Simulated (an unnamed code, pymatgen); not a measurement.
# From a powder pattern to the unit cell

A single-phase powder gives the lines below with neutrons of λ = 1.5402 Å. Its formula is Os2LuCo3. Its calculated density is 14.27 g/cm³.

The pattern is calculated, not measured: kinematic powder neutron diffraction, constant wavelength, bound coherent scattering lengths of natural elements, Lorentz factor 1/(sin² θ cos θ), nuclear scattering alone (pymatgen; isotropic B of 0.83 Å² (Os), 0.83 Å² (Lu) and 0.96 Å² (Co)). Listed are lines of intensity 0.1 or more between 0° and 90°.

| 2θ (°) | d (Å) | I |
| --- | --- | --- |
| 21.060 | 4.2139 | 3.2 |
| 21.360 | 4.1555 | 30.7 |
| 30.173 | 2.9588 | 0.2 |
| 36.907 | 2.4329 | 47.7 |
| 42.877 | 2.1070 | 1.9 |
| 43.036 | 2.0995 | 100.0 |
| 43.511 | 2.0777 | 21.9 |
| 48.385 | 1.8792 | 6.4 |
| 48.818 | 1.8635 | 1.2 |
| 57.830 | 1.5927 | 0.9 |
| 58.341 | 1.5800 | 39.7 |
| 62.371 | 1.4872 | 0.1 |
| 62.738 | 1.4794 | 1.8 |
| 66.494 | 1.4046 | 15.7 |
| 67.555 | 1.3851 | 3.4 |
| 70.722 | 1.3307 | 39.8 |
| 75.068 | 1.2641 | 1.1 |
| 78.554 | 1.2165 | 22.4 |
| 79.548 | 1.2037 | 32.8 |
| 82.435 | 1.1687 | 0.5 |
| 82.544 | 1.1675 | 14.6 |
| 82.872 | 1.1637 | 21.9 |
| 83.419 | 1.1574 | 2.4 |

**Task.** Index the lines, give the cell and say what the absences tell of the space group.

A cell with hexagonal axes accounts for every line: 1/d² = 4(h² + hk + k²)/(3a²) + l²/c². Least squares over the listed lines gives 4/(3a²) = 0.056315 and 1/c² = 0.057911 Å⁻².

| 2θ (°) | 1/d² obs | hkl | 1/d² calc |
| --- | --- | --- | --- |
| 21.060 | 0.05631 | 100 | 0.05632 |
| 21.360 | 0.05791 | 001 | 0.05791 |
| 30.173 | 0.11423 | 101 | 0.11423 |
| 36.907 | 0.16895 | 110 | 0.16895 |
| 42.877 | 0.22526 | 200 | 0.22526 |
| 43.036 | 0.22686 | 111 | 0.22686 |
| 43.511 | 0.23165 | 002 | 0.23165 |
| 48.385 | 0.28318 | 201 | 0.28317 |
| 48.818 | 0.28796 | 102 | 0.28796 |
| 57.830 | 0.39420 | 210 | 0.39421 |
| 58.341 | 0.40059 | 112 | 0.40059 |
| 62.371 | 0.45211 | 211 | 0.45212 |
| 62.738 | 0.45691 | 202 | 0.45691 |
| 66.494 | 0.50683 | 300 | 0.50684 |
| 67.555 | 0.52120 | 003 | 0.52120 |
| 70.722 | 0.56474 | 301 | 0.56475 |
| 75.068 | 0.62585 | 212 | 0.62585 |
| 78.554 | 0.67579 | 220 | 0.67578 |

(The table shows the first 18 lines; the rest index alike.) Cell: a = 4.8658 Å, c = 4.1554 Å; volume 85.2 Å³.

In the true structure no condition holds for general hkl: the lattice is primitive. The space group sets no further condition on zones or rows. Absences alone leave P3, P-3, P312, P321, P3m1, P31m, P-31m, P-3m1, P6, P-6, P6/m, P622, P6mm, P-6m2, P-62m and P6/mmm; intensities must choose among them.

Z = ρV/(1.6605 M) = 14.27 × 85.2/(1.6605 × 732.23) = 1.00, so Z = 1.

The pattern was computed from this structure, Os₂LuCo₃, P6/mmm (no. 191):

| site | atom | x | y | z | occupancy |
| --- | --- | --- | --- | --- | --- |
| 2c | Os/Lu | 2/3 | 1/3 | 0 | 0.8/0.2 |
| 1a | Lu/Os | 0 | 0 | 0 | 0.6/0.4 |
| 3g | Co | 0 | 1/2 | 1/2 | 1 |

The structure is made up (other elements in a known structure type) and was relaxed with DFT (PBEsol) in that symmetry; it need not be stable. For this simulation it was changed by hand, without relaxation: 0.4 of the Lu on site 2 is exchanged with Os of site 1.

Run times and hardware (LuCo3Os2), all on 4 threads of Arm Neoverse V1, shared host:

| program | run | level | atoms | k-mesh | cutoff | wall time |
| --- | --- | --- | --- | --- | --- | --- |
| pymatgen | neutron powder pattern | – | – | – | – | 1.5 s |
| unnamed code | cell relaxation | PBEsol, spin-polarised | 6 | 6×6×7 | 420 eV | 69 s |

[A formula made up here can match a known compound.]
